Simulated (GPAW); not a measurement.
# B K ELNES/XANES of B on a P site (antisite) in BP monolayer from DFT, part 2 of 2

What would an atomic-resolution core-loss or X-ray measurement see at and around this defect? System: B on a P site (antisite) in BP monolayer.

GPAW 26.7.0; X-ray absorption from dipole matrix elements to empty bands, plane-wave PAW PBE.

So far. Step 3 (The field without a hole): The mesh shows a gap of only 0.11 eV, so the system is treated as a metal and the core electron is put at the Fermi level (neutral cell).

**5. Spectrum with XCH, B atom 5**

The holes are 8.5 Å apart. In GPAW the data set carries the hole's charge, so charge=0 means a charged cell and charge=-1 a neutral one. The excited electron is kept in the cell, where it fills the lowest empty states and screens the hole. After the field has converged, empty bands are computed with the density fixed and the dipole matrix elements are summed.

The absorber has 1 B at 1.73 Å and 2 P at 1.88 Å (distorted trigonal planar; 1.7 Å from the defect atom).

Input file xas.py:

```python
import numpy as np
from ase import Atoms
from ase.parallel import parprint, paropen
from gpaw import GPAW, PW, FermiDirac, Mixer, MixerDif, setup_paths
from gpaw.test import gen
setup_paths.insert(0, '.')
gen('B', name='fch1s', xcname='PBE', corehole=(1, 0, 1), write_xml=True)
from gpaw.mpi import world
world.barrier()

atoms = Atoms('B8P6',
    cell=[[-8.025, 2.77994155, 0],
     [1.605, -8.33982464, 0],
     [0, 0, 10.4]],
    scaled_positions=[[0.9835825, 0.987053, 0.5],
     [0.4285711, 0.142857, 0.5],
     [0.8562683, 0.287205, 0.5],
     [0.2842242, 0.4262063, 0.5],
     [0.7177561, 0.5878467, 0.5],
     [0.1452221, 0.7151604, 0.5],
     [0.5843748, 0.8536726, 0.5],
     [0.7619042, 0.809524, 0.5],
     [0.1859213, 0.9534327, 0.5],
     [0.6179954, 0.0896315, 0.5],
     [0.0455314, 0.232753, 0.5],
     [0.4817975, 0.385507, 0.5],
     [0.9015073, 0.5258974, 0.5],
     [0.3386753, 0.6699208, 0.5]],
    pbc=True)
atoms.calc = calc = GPAW(legacy_gpaw=True, mode=PW(400, force_complex_dtype=True), xc='PBE', setups={4: 'fch1s'},
    kpts={'size': (2, 2, 1), 'gamma': True}, occupations=FermiDirac(0.1),
    charge=-1, mixer=Mixer(0.05, 8, 50), maxiter=150,
    convergence={'density': 0.0001, 'eigenstates': 1e-6}, txt='scf.txt')
energy = atoms.get_potential_energy() + calc.get_reference_energy()
ef = calc.get_fermi_level()
out = dict(energy=energy, fermi=ef, forces=atoms.get_forces().tolist())
parprint(f'all-electron energy {energy:.4f} eV, Fermi level {ef:.4f} eV')
ev = np.array([[calc.get_eigenvalues(k, s) for k in range(len(calc.get_ibz_k_points()))] for s in range(calc.get_number_of_spins())])
out['homo'], out['lumo'], out['counts'] = ev[ev < ef].max(), ev[ev > ef].min(), sorted(set((ev < ef).sum((0, 2)).tolist()))
out['filled'] = (ev[:, 0] < ef).sum(1).tolist()

from ase.units import Ha
from gpaw.xas import dipole_matrix_elements
nb = int(calc.get_number_of_electrons() / 2) + 182
top, nb = nb, nb + 8 + nb // 12
nscf = calc.fixed_density(kpts={'size': (3, 3, 1), 'gamma': True}, nbands=nb,
    convergence={'bands': top, 'eigenstates': 5e-3}, maxiter=60, txt='nscf.txt')
cell = atoms.cell.array
ops = [cell.T @ U.T @ np.linalg.inv(cell.T) for U in nscf.wfs.kd.symmetry.op_scc]
E = np.arange(-6, 28, 0.1)
fwhm = np.interp(E, [4, 25], [0.9, 3.5])
Y, X, zero, highest = 0, 0, 1e9, 1e9
for spin in range(nscf.get_number_of_spins()):
    wfs = nscf.wfs
    mine = wfs.bd.get_slice()  # this rank's bands
    A = dipole_matrix_elements(wfs.setups[4])
    eps = np.zeros((wfs.kd.nibzkpts, nb))
    d = np.zeros((3, A.shape[1], wfs.kd.nibzkpts, nb), complex)
    for kpt in wfs.kpt_u:
        if kpt.s == spin and 4 in kpt.P_ani:
            eps[kpt.k, mine] = kpt.eps_n * Ha
            d[:, :, kpt.k, mine] = (kpt.weight * wfs.nspins / 2) ** 0.5 * np.inner(A, kpt.P_ani[4])
    world.sum(eps)
    world.sum(d)
    T = np.einsum('amkn,bmkn->abkn', d, d.conj()).real
    T = sum(np.einsum('ai,ijkn,bj->abkn', R, T, R) for R in ops) / len(ops)
    empty = eps > ef
    zero, highest = min(zero, eps[empty].min()), min(highest, eps[:, top - 1].min())
    lines = [(eps, T, empty)] if spin == 0 else lines + [(eps, T, empty)]
for eps, T, empty in lines:
    f = np.einsum('aakn->akn', T).reshape(3, -1)
    x = eps.ravel() - zero
    w = np.interp(x, E, fwhm) / 2.35482
    g = np.exp(-0.5 * ((E[:, None] - x) / w) ** 2) / (w * (2 * np.pi) ** 0.5)
    Y = Y + (f * empty.ravel()) @ g.T
    X = X + (f * ~empty.ravel()) @ g.T
out.update(E=E.round(2).tolist(), xas=Y.tolist(), xes=X.tolist(), zero=zero, valid=highest - zero, nk=len(eps), nb=nb)
for i in range(0, len(E), 10):
    parprint(f'{E[i]:7.2f}', *(f'{v:10.3e}' for v in Y[:, i]))
import json
with paropen('out.json', 'w') as f:
    json.dump(out, f)
```

Run with:

```
$ OMP_NUM_THREADS=1 mpirun -n 4 gpaw python xas.py
```

Numbers of over 12 decimals in the logs are rounded to 6 here.

What it wrote:

```text
Input parameters:
  charge: -1
  convergence: {density: 0.0001,
                eigenstates: 1e-06}
  kpts: {gamma: True,
         size: (2, 2, 1)}
  maxiter: 150
  mixer: {backend: pulay,
          beta: 0.05,
          method: separate,
          nmaxold: 8,
          weight: 50}
  mode: {ecut: 400.0,
         force_complex_dtype: True,
         name: pw}
  occupations: {fixmagmom: False,
                name: fermi-dirac,
                width: 0.1}
  setups: {4: fch1s}
  xc: PBE

Initialize ...

[... PAW data sets ...]

Reference energy: -60966.324152  # eV

Spin-paired calculation

[... convergence settings ...]
Symmetries present (total): 2
  [... symmetry matrices ...]

4 k-points: 2 x 2 x 1 Monkhorst-Pack grid + [1/4,1/4,0.000000]
4 k-points in the irreducible part of the Brillouin zone
       k-points in crystal coordinates                weights
   0:     0.00000000    0.00000000    0.00000000          1/4
   1:     0.00000000    0.50000000    0.00000000          1/4
   2:     0.50000000    0.00000000    0.00000000          1/4
   3:     0.50000000    0.50000000    0.00000000          1/4

Wave functions: Plane wave expansion
  Cutoff energy: 400.000 eV
  Number of coefficients (min, max): 11775, 11818
  Pulay-stress correction: 0.000000 eV/Ang^3 (de/decut=0.000000)
  Using FFTW library
  Wavefunction extrapolation:
    Improved wavefunction reuse through dual PAW basis

Occupation numbers: Fermi-Dirac:
  width: 0.1000  # eV

Eigensolver
   Davidson(niter=2)

Densities:
  Coarse grid: 40*40*48 grid
  Fine grid: 80*80*96 grid
  Total Charge: 0.000000

Density mixing:
  Method: separate
  Backend: pulay
  Linear mixing parameter: 0.05
  old densities: 8
  Width of damping distribution: 1.1
  Damping of long wavelength oscillations: 50

[... Hamiltonian set-up ...]
Number of atoms: 14
Number of atomic orbitals: 56
Number of bands in calculation: 37
Number of valence electrons: 55
Bands to converge: occupied

... initialized

Initializing position-dependent things.

Density initialized from atomic densities
Creating initial wave functions:
  37 bands from LCAO basis set

            B    P  B

           P  B    P  B    P
             B       P
         B      B       B
                       P

Atomic positions and initial magnetic moments

Positions:
   0 B     -6.309029   -5.497547    5.200000    ( 0.0000,  0.0000,  0.0000)
   1 B     -3.209998    0.000000    5.200000    ( 0.0000,  0.0000,  0.0000)
   2 B     -6.410589   -0.014864    5.200000    ( 0.0000,  0.0000,  0.0000)
   3 B     -1.596838   -2.764359    5.200000    ( 0.0000,  0.0000,  0.0000)
   4 B     -4.816499   -2.907218    5.200000    ( 0.0000,  0.0000,  0.0000)
   5 B     -0.017575   -5.560603    5.200000    ( 0.0000,  0.0000,  0.0000)
   6 B     -3.319463   -5.494952    5.200000    ( 0.0000,  0.0000,  0.0000)
[...]
11 P     -3.247686   -1.875692    5.200000    ( 0.0000,  0.0000,  0.0000)
  12 P     -6.390531   -1.879754    5.200000    ( 0.0000,  0.0000,  0.0000)
  13 P     -1.642646   -4.645524    5.200000    ( 0.0000,  0.0000,  0.0000)

Unit cell:
           periodic     x           y           z      points  spacing
  1. axis:    yes   -8.025000    2.779942    0.000000    40     0.1839
  2. axis:    yes    1.605000   -8.339825    0.000000    40     0.1839
  3. axis:    yes    0.000000    0.000000   10.400000    48     0.2167

  Lengths:   8.492862   8.492862  10.400000
  Angles:   90.000000  90.000000 120.000000

Effective grid spacing dv^(1/3) = 0.2038

iter:   1  -114.984542
iter:   2  -109.439150   -0.75  -0.65
iter:   3   -99.460117   -0.67  -0.68
iter:   4   -99.242201   -1.98  -0.91
iter:   5   -98.407857   -1.35  -0.95
iter:   6   -98.307081   -2.21  -1.30
iter:   7   -98.498294   -1.56  -1.36
iter:   8   -98.285408   -1.65  -1.42
iter:   9   -98.244947   -2.80  -1.67
iter:  10   -98.172887   -2.76  -1.70
iter:  11   -98.176759   -3.29  -2.13
iter:  12   -98.167365c  -3.48  -2.19
iter:  13   -98.166475c  -4.17  -2.58
iter:  14   -98.165932c  -4.11  -2.63
iter:  15   -98.165751c  -5.03  -3.08
iter:  16   -98.165767c  -5.48  -3.28
iter:  17   -98.165767c  -5.36  -3.23
iter:  18   -98.165714c  -6.37c -3.52
iter:  19   -98.165711c  -6.92c -3.68
iter:  20   -98.165721c  -7.03c -3.77
iter:  21   -98.165707c  -7.13c -3.99
iter:  22   -98.165711c  -8.27c -4.16c

Converged after 22 iterations.

Dipole moment: (1.785592, -8.639502, 0.000000) |e|*Ang

Energy contributions relative to reference atoms: (reference = -60966.324152)

Kinetic:        +70.832469
Potential:      -75.834936
External:        +0.000000
XC:             -93.016204
Entropy (-ST):   -0.087098
Local:           -0.103490
SIC:             +0.000000
--------------------------
Free energy:    -98.209260
Extrapolated:   -98.165711

Showing only first 2 kpts
 Kpt  Band  Eigenvalues  Occupancy
  0    25     -3.39294    1.99999
  0    26     -3.08129    1.99987
  0    27     -2.82007    1.99823
  0    28      0.35531    0.00000

  1    25     -3.04294    1.99981
  1    26     -2.55222    1.97457
  1    27     -1.82403    0.10141
[...]
Fermi level: -2.11699

No gap
No difference between direct/indirect transitions

Forces in eV/Ang:
  0 B     0.13245    0.25998    0.00000
  1 B    -0.33449   -0.02137    0.00000
  2 B     0.25750   -0.13289    0.00000
  3 B    -0.17868   -0.21082    0.00000
  4 B    -0.00377    0.29592    0.00000
  5 B     0.19094   -0.30786    0.00000
  6 B    -0.01899    0.28510    0.00000
[...]
11 P    -1.22964   -1.07844    0.00000
 12 P     1.27774   -1.06673    0.00000
 13 P    -0.05739    0.19724    0.00000
Scalar-relativistic atomic PBE calculation for B (Boron, Z=5)
Core hole in 1s state (1s occupation: 1.0)
300 radial gridpoints.
|------------------------------------------------|
|------------------------------------------------|
[... the atom generator's iteration count ...]

Energy contributions:
-------------------------
Kinetic:      +16.923827
XC:            -2.446370
Potential:    -31.470903
-------------------------
Total:        -16.993446

state      eigenvalue         ekin         rmax
-----------------------------------------------
1s^1.0 :    -8.619813    12.014061        0.202
2s^2.0 :    -0.872538     1.686908        1.272
2p^1.0 :    -0.649578     1.535951        1.118
-----------------------------------------------
(units: Bohr and Hartree)

Generating PAW setup
Kinetic energy of the core from tauc = 12.018096
Cutoffs:
rc(s)=1.200
rc(p)=1.200
rc(d)=1.200
rc(vbar)=1.080
rc(comp)=1.200
rc(nct)=1.200

Kinetic energy of the core states: 12.014061
Charge: 1.0
Core electrons: 1.0
Valence electrons: 3.0
Pseudo-core charge: 0.035742
Shape function alpha=6.944
Pseudo-electron charge 3.043936
state    eigenvalue         norm
--------------------------------
2s(2) :    -0.872538     1.031866
*s    :     0.127462
2p(1) :    -0.649578     0.944462
*p    :     0.350422
*d    :     0.000000
--------------------------------

Diagonalizing with gridspacing h=0.050

state   all-electron     PAW
-------------------------------
2s:      -0.872538    -0.873275
2p:      -0.649578    -0.650581
*d:                   -0.077574
*f:                   -0.014711
-------------------------------
all-electron energy -61064.4899 eV, Fermi level -2.1170 eV
[...]
25.00  3.355e-04  3.538e-04  1.863e-04
  26.00  2.960e-04  2.937e-04  1.315e-04
  27.00  2.164e-04  1.879e-04  8.095e-05
```

Run time: 2 min. Hardware: 4 MPI ranks of Arm Neoverse V1, shared host; peak memory 0.47 GiB; 7.9 min of CPU time.

The B K spectrum, B atom 5, excited-electron core hole (neutral cell) (energy from the lowest empty level; intensity scaled to a mean of 1 over the first 20 eV):

| E (eV) | isotropic | ε ∥ x | ε ∥ y | ε ∥ z |
| --- | --- | --- | --- | --- |
| -2.00 | 0.00 | 0.00 | 0.00 | 0.00 |
| -1.25 | 0.00 | 0.00 | 0.00 | 0.00 |
| -0.50 | 0.05 | 0.00 | 0.00 | 0.16 |
| 0.25 | 0.31 | 0.00 | 0.00 | 0.94 |
| 1.00 | 0.68 | 0.00 | 0.00 | 2.03 |
| 1.75 | 1.02 | 0.00 | 0.00 | 3.05 |
| 2.50 | 0.72 | 0.18 | 0.35 | 1.63 |
| 3.25 | 1.40 | 1.99 | 1.12 | 1.08 |
| 4.00 | 1.89 | 3.74 | 0.92 | 1.01 |
| 4.75 | 1.28 | 2.23 | 0.93 | 0.69 |
| 5.50 | 1.13 | 1.02 | 0.70 | 1.65 |
| 6.25 | 0.92 | 1.18 | 0.88 | 0.70 |
| 7.00 | 1.07 | 1.22 | 0.88 | 1.11 |
| 7.75 | 0.99 | 0.88 | 0.88 | 1.23 |
| 8.50 | 0.78 | 0.87 | 0.84 | 0.63 |
| 9.25 | 0.80 | 1.05 | 0.88 | 0.45 |
| 10.00 | 0.98 | 1.20 | 1.19 | 0.54 |
| 10.75 | 1.17 | 1.08 | 1.59 | 0.84 |
| 11.50 | 1.37 | 1.00 | 2.06 | 1.04 |
| 12.25 | 1.39 | 0.85 | 2.29 | 1.02 |
| 13.00 | 1.31 | 0.70 | 2.15 | 1.06 |
| 13.75 | 1.13 | 0.69 | 1.68 | 1.00 |
| 14.50 | 0.89 | 0.77 | 1.12 | 0.77 |
| 15.25 | 0.73 | 0.87 | 0.73 | 0.60 |
| 16.00 | 0.73 | 1.03 | 0.62 | 0.55 |
| 16.75 | 0.84 | 1.23 | 0.72 | 0.56 |
| 17.50 | 0.91 | 1.30 | 0.86 | 0.57 |
| 18.25 | 0.87 | 1.12 | 0.90 | 0.59 |
| 19.00 | 0.77 | 0.83 | 0.82 | 0.65 |
| 19.75 | 0.68 | 0.62 | 0.71 | 0.71 |
| 20.50 | 0.65 | 0.55 | 0.66 | 0.74 |
| 21.25 | 0.66 | 0.57 | 0.67 | 0.73 |
| 22.00 | 0.67 | 0.62 | 0.70 | 0.69 |

Main maxima below 21 eV (height): 1.6 eV (1.05), 4.0 eV (1.89), 7.1 eV (1.07), 11.9 eV (1.40) and 17.6 eV (0.91). A K edge sees empty p states; at this planar three-fold site the curve for the electric vector normal to the plane peaks at 1.6 eV, where it is mainly π* that absorbs: that direction carries over 70 % of the weight there.

The total-energy difference is 192.33 eV. One term is added: -5.59 eV, since the hole is spin-paired here and a spin-polarised one costs that much less in the free atom (computed apart). The photon energy is then 186.74 eV. The functional leaves an error of a few eV in such absolute values.

**6. Spectrum with XCH, B atom 2**

The holes are 8.5 Å apart. The excited electron is kept in the cell, where it fills the lowest empty states and screens the hole. After the field has converged, empty bands are computed with the density fixed and the dipole matrix elements are summed.

The absorber has 3 P at 1.88 Å (trigonal planar; 4.9 Å from the defect atom).

xas.py, as its differences from that of step 5:

```diff
@@ -29,3 +29,3 @@
     pbc=True)
-atoms.calc = calc = GPAW(legacy_gpaw=True, mode=PW(400, force_complex_dtype=True), xc='PBE', setups={4: 'fch1s'},
+atoms.calc = calc = GPAW(legacy_gpaw=True, mode=PW(400, force_complex_dtype=True), xc='PBE', setups={1: 'fch1s'},
     kpts={'size': (2, 2, 1), 'gamma': True}, occupations=FermiDirac(0.1),
@@ -55,3 +55,3 @@
     mine = wfs.bd.get_slice()  # this rank's bands
-    A = dipole_matrix_elements(wfs.setups[4])
+    A = dipole_matrix_elements(wfs.setups[1])
     eps = np.zeros((wfs.kd.nibzkpts, nb))
@@ -59,5 +59,5 @@
     for kpt in wfs.kpt_u:
-        if kpt.s == spin and 4 in kpt.P_ani:
+        if kpt.s == spin and 1 in kpt.P_ani:
             eps[kpt.k, mine] = kpt.eps_n * Ha
-            d[:, :, kpt.k, mine] = (kpt.weight * wfs.nspins / 2) ** 0.5 * np.inner(A, kpt.P_ani[4])
+            d[:, :, kpt.k, mine] = (kpt.weight * wfs.nspins / 2) ** 0.5 * np.inner(A, kpt.P_ani[1])
     world.sum(eps)
```

What it wrote:

```text
Input parameters:
  charge: -1
  convergence: {density: 0.0001,
                eigenstates: 1e-06}
  kpts: {gamma: True,
         size: (2, 2, 1)}
  maxiter: 150
  mixer: {backend: pulay,
          beta: 0.05,
          method: separate,
          nmaxold: 8,
          weight: 50}
  mode: {ecut: 400.0,
         force_complex_dtype: True,
         name: pw}
  occupations: {fixmagmom: False,
[...]
*p    :     0.350422
*d    :     0.000000
--------------------------------

Diagonalizing with gridspacing h=0.050

state   all-electron     PAW
-------------------------------
2s:      -0.872538    -0.873275
2p:      -0.649578    -0.650581
*d:                   -0.077574
*f:                   -0.014711
-------------------------------
all-electron energy -61063.8687 eV, Fermi level -1.8223 eV
[...]
26.00  3.143e-04  3.031e-04  9.403e-05
  27.00  1.726e-04  1.642e-04  5.017e-05
[key lines of the parts left out:]
Converged after 21 iterations.
Dipole moment: (2.108854, -8.743496, 0.000000) |e|*Ang
Free energy:    -97.593046
Fermi level: -1.82226
```

Elapsed: 2 min, on 4 MPI ranks; peak memory 0.46 GiB.

The B K spectrum, B atom 2, excited-electron core hole (neutral cell) (energy from the lowest empty level; intensity scaled to a mean of 1 over the first 20 eV):

| E (eV) | isotropic | ε ∥ x | ε ∥ z |
| --- | --- | --- | --- |
| -2.0 | 0.00 | 0.00 | 0.00 |
| -1.4 | 0.00 | 0.00 | 0.00 |
| -0.8 | 0.06 | 0.00 | 0.17 |
| -0.2 | 0.75 | 0.00 | 2.24 |
| 0.4 | 1.58 | 0.00 | 4.75 |
| 1.0 | 0.78 | 0.00 | 2.35 |
| 1.6 | 0.49 | 0.04 | 1.40 |
| 2.2 | 0.51 | 0.61 | 0.31 |
| 2.8 | 1.51 | 1.85 | 0.83 |
| 3.4 | 2.35 | 2.91 | 1.24 |
| 4.0 | 1.74 | 2.31 | 0.59 |
| 4.6 | 1.43 | 1.35 | 1.58 |
| 5.2 | 1.05 | 1.04 | 1.06 |
| 5.8 | 1.17 | 1.60 | 0.31 |
| 6.4 | 1.38 | 1.73 | 0.70 |
| 7.0 | 1.31 | 1.41 | 1.12 |
| 7.6 | 0.96 | 1.01 | 0.86 |
| 8.2 | 0.80 | 0.88 | 0.64 |
| 8.8 | 0.92 | 1.09 | 0.58 |
| 9.4 | 0.95 | 1.13 | 0.59 |
| 10.0 | 0.89 | 0.95 | 0.78 |
| 10.6 | 0.87 | 0.83 | 0.95 |
| 11.2 | 0.87 | 0.82 | 0.97 |
| 11.8 | 0.92 | 0.88 | 1.00 |
| 12.4 | 1.02 | 0.98 | 1.10 |
| 13.0 | 1.05 | 1.03 | 1.11 |
| 13.6 | 0.99 | 0.97 | 1.05 |
| 14.2 | 0.89 | 0.85 | 0.95 |
| 14.8 | 0.79 | 0.78 | 0.81 |
| 15.4 | 0.77 | 0.82 | 0.67 |
| 16.0 | 0.82 | 0.93 | 0.60 |
| 16.6 | 0.88 | 1.03 | 0.57 |
| 17.2 | 0.87 | 1.02 | 0.57 |
| 17.8 | 0.78 | 0.88 | 0.57 |
| 18.4 | 0.66 | 0.69 | 0.59 |
| 19.0 | 0.56 | 0.52 | 0.62 |
| 19.6 | 0.51 | 0.45 | 0.63 |
| 20.2 | 0.52 | 0.46 | 0.63 |
| 20.8 | 0.57 | 0.54 | 0.63 |
| 21.4 | 0.64 | 0.65 | 0.62 |

Main maxima below 21 eV (height): 0.3 eV (1.58), 3.5 eV (2.35), 6.6 eV (1.39), 9.2 eV (0.96), 12.9 eV (1.06) and 16.8 eV (0.89). A K edge sees empty p states; at this planar three-fold site the curve for the electric vector normal to the plane peaks at 0.3 eV, where it is mainly π* that absorbs: that direction carries over 70 % of the weight there.

The total-energy difference is 192.95 eV. With the free-atom term of -5.59 eV for this edge, the photon energy is 187.36 eV.

**7. The sites side by side**

| atom | surroundings | onset shift (eV) | energy of the highest intensity below 16 eV |
| --- | --- | --- | --- |
| 5 | 1 B at 1.73 Å and 2 P at 1.88 Å (distorted trigonal planar; 1.7 Å from the defect atom) | +0.00 | 4.0 |
| 2 | 3 P at 1.88 Å (trigonal planar; 4.9 Å from the defect atom) | +0.62 | 3.5 |

On one energy scale, from the first site's zero:

| E (eV) | atom 5 | atom 2 |
| --- | --- | --- |
| -2.0 | 0.00 | 0.00 |
| -1.0 | 0.00 | 0.00 |
| 0.0 | 0.23 | 0.15 |
| 1.0 | 0.68 | 1.58 |
| 2.0 | 0.91 | 0.60 |
| 3.0 | 1.03 | 0.74 |
| 4.0 | 1.89 | 2.34 |
| 5.0 | 1.17 | 1.45 |
| 6.0 | 0.92 | 0.99 |
| 7.0 | 1.07 | 1.38 |
| 8.0 | 0.92 | 1.10 |
| 9.0 | 0.76 | 0.83 |
| 10.0 | 0.98 | 0.95 |
| 11.0 | 1.25 | 0.87 |
| 12.0 | 1.40 | 0.88 |
| 13.0 | 1.31 | 1.01 |
| 14.0 | 1.05 | 1.02 |
| 15.0 | 0.77 | 0.85 |
| 16.0 | 0.73 | 0.77 |
| 17.0 | 0.87 | 0.86 |
| 18.0 | 0.90 | 0.85 |
| 19.0 | 0.77 | 0.66 |
| 20.0 | 0.66 | 0.52 |
| 21.0 | 0.65 | 0.53 |
| 22.0 | 0.67 | 0.63 |

**8. Runs not followed above**

These runs aren't followed: redraws of a spectrum that repeat one shown, runs with a planted fault or a state judged unsound, or a program's part that gave no sound spectrum.

| program | step | status | elapsed |
| --- | --- | --- | --- |
| GPAW | spectrum with XCH | converged | 1.9 min |

**9. What came out**

```json
{"absorber and edge": "B K, atom 5 of the ground-state input (counted from 1)", "surroundings": "1 B at 1.73 Å and 2 P at 1.88 Å (distorted trigonal planar; 1.7 Å from the defect atom)", "highest intensity below 16 eV": "4.0 eV above the zero, height 1.89", "photon energy of the zero, with the added terms": "186.7 eV (raw 192.3 eV; uncertain by a few eV)"}
```

The B K edge of atom 5, with 1 B at 1.73 Å and 2 P at 1.88 Å (distorted trigonal planar; 1.7 Å from the defect atom), has its highest intensity of the first 16 eV at 4.0 eV above the zero, near 191 eV in photon energy (uncertain by a few eV), 1.9 times the mean level of the first 20 eV (Gaussian full width 0.9 eV up to 4 eV, rising linearly to 3.5 eV at 25 eV). The B K spectra of the 2 sites differ in shape by up to 27 % r.m.s. after the best shift, and their zeros spread over 0.62 eV. At the B K edge of atom 5 polarisation matters most near 1.6 eV, where the curves differ by 3.2 on this scale. The cell shows no gap over 0.35 eV; the host's own band filling, the defect's levels or the functional may be the cause. Some eV above the zero the states pass the vacuum level, and features normal to the sheet may then be states of the box. In so small a cell the defects form an ordered array, and no site is far from one. The mesh is coarse (0.28 Å⁻¹ between points), so small maxima may be mesh ripples.

[Banner, clock and machine lines of the logs are left out without a mark of their own.]

[Logs are printed without paths, hosts, clocks, repeated set-up lines and the standing remarks that a program may print on its own settings, such as how far it seeks lower states.]

[Hosts, paths, dates, database ids (printed as entryN), source tags and the programs' standing remarks are cut or masked in the printed files.]

[Lists of maxima count a maximum above −3 eV only where it reaches 4 % of the highest in the window and stands out from its surroundings by 2 % of it (1.5 % where it reaches 55 %); shoulders and weaker maxima are passed over, and of the rest the first, up to two pre-edge ones and the few strongest are named.]
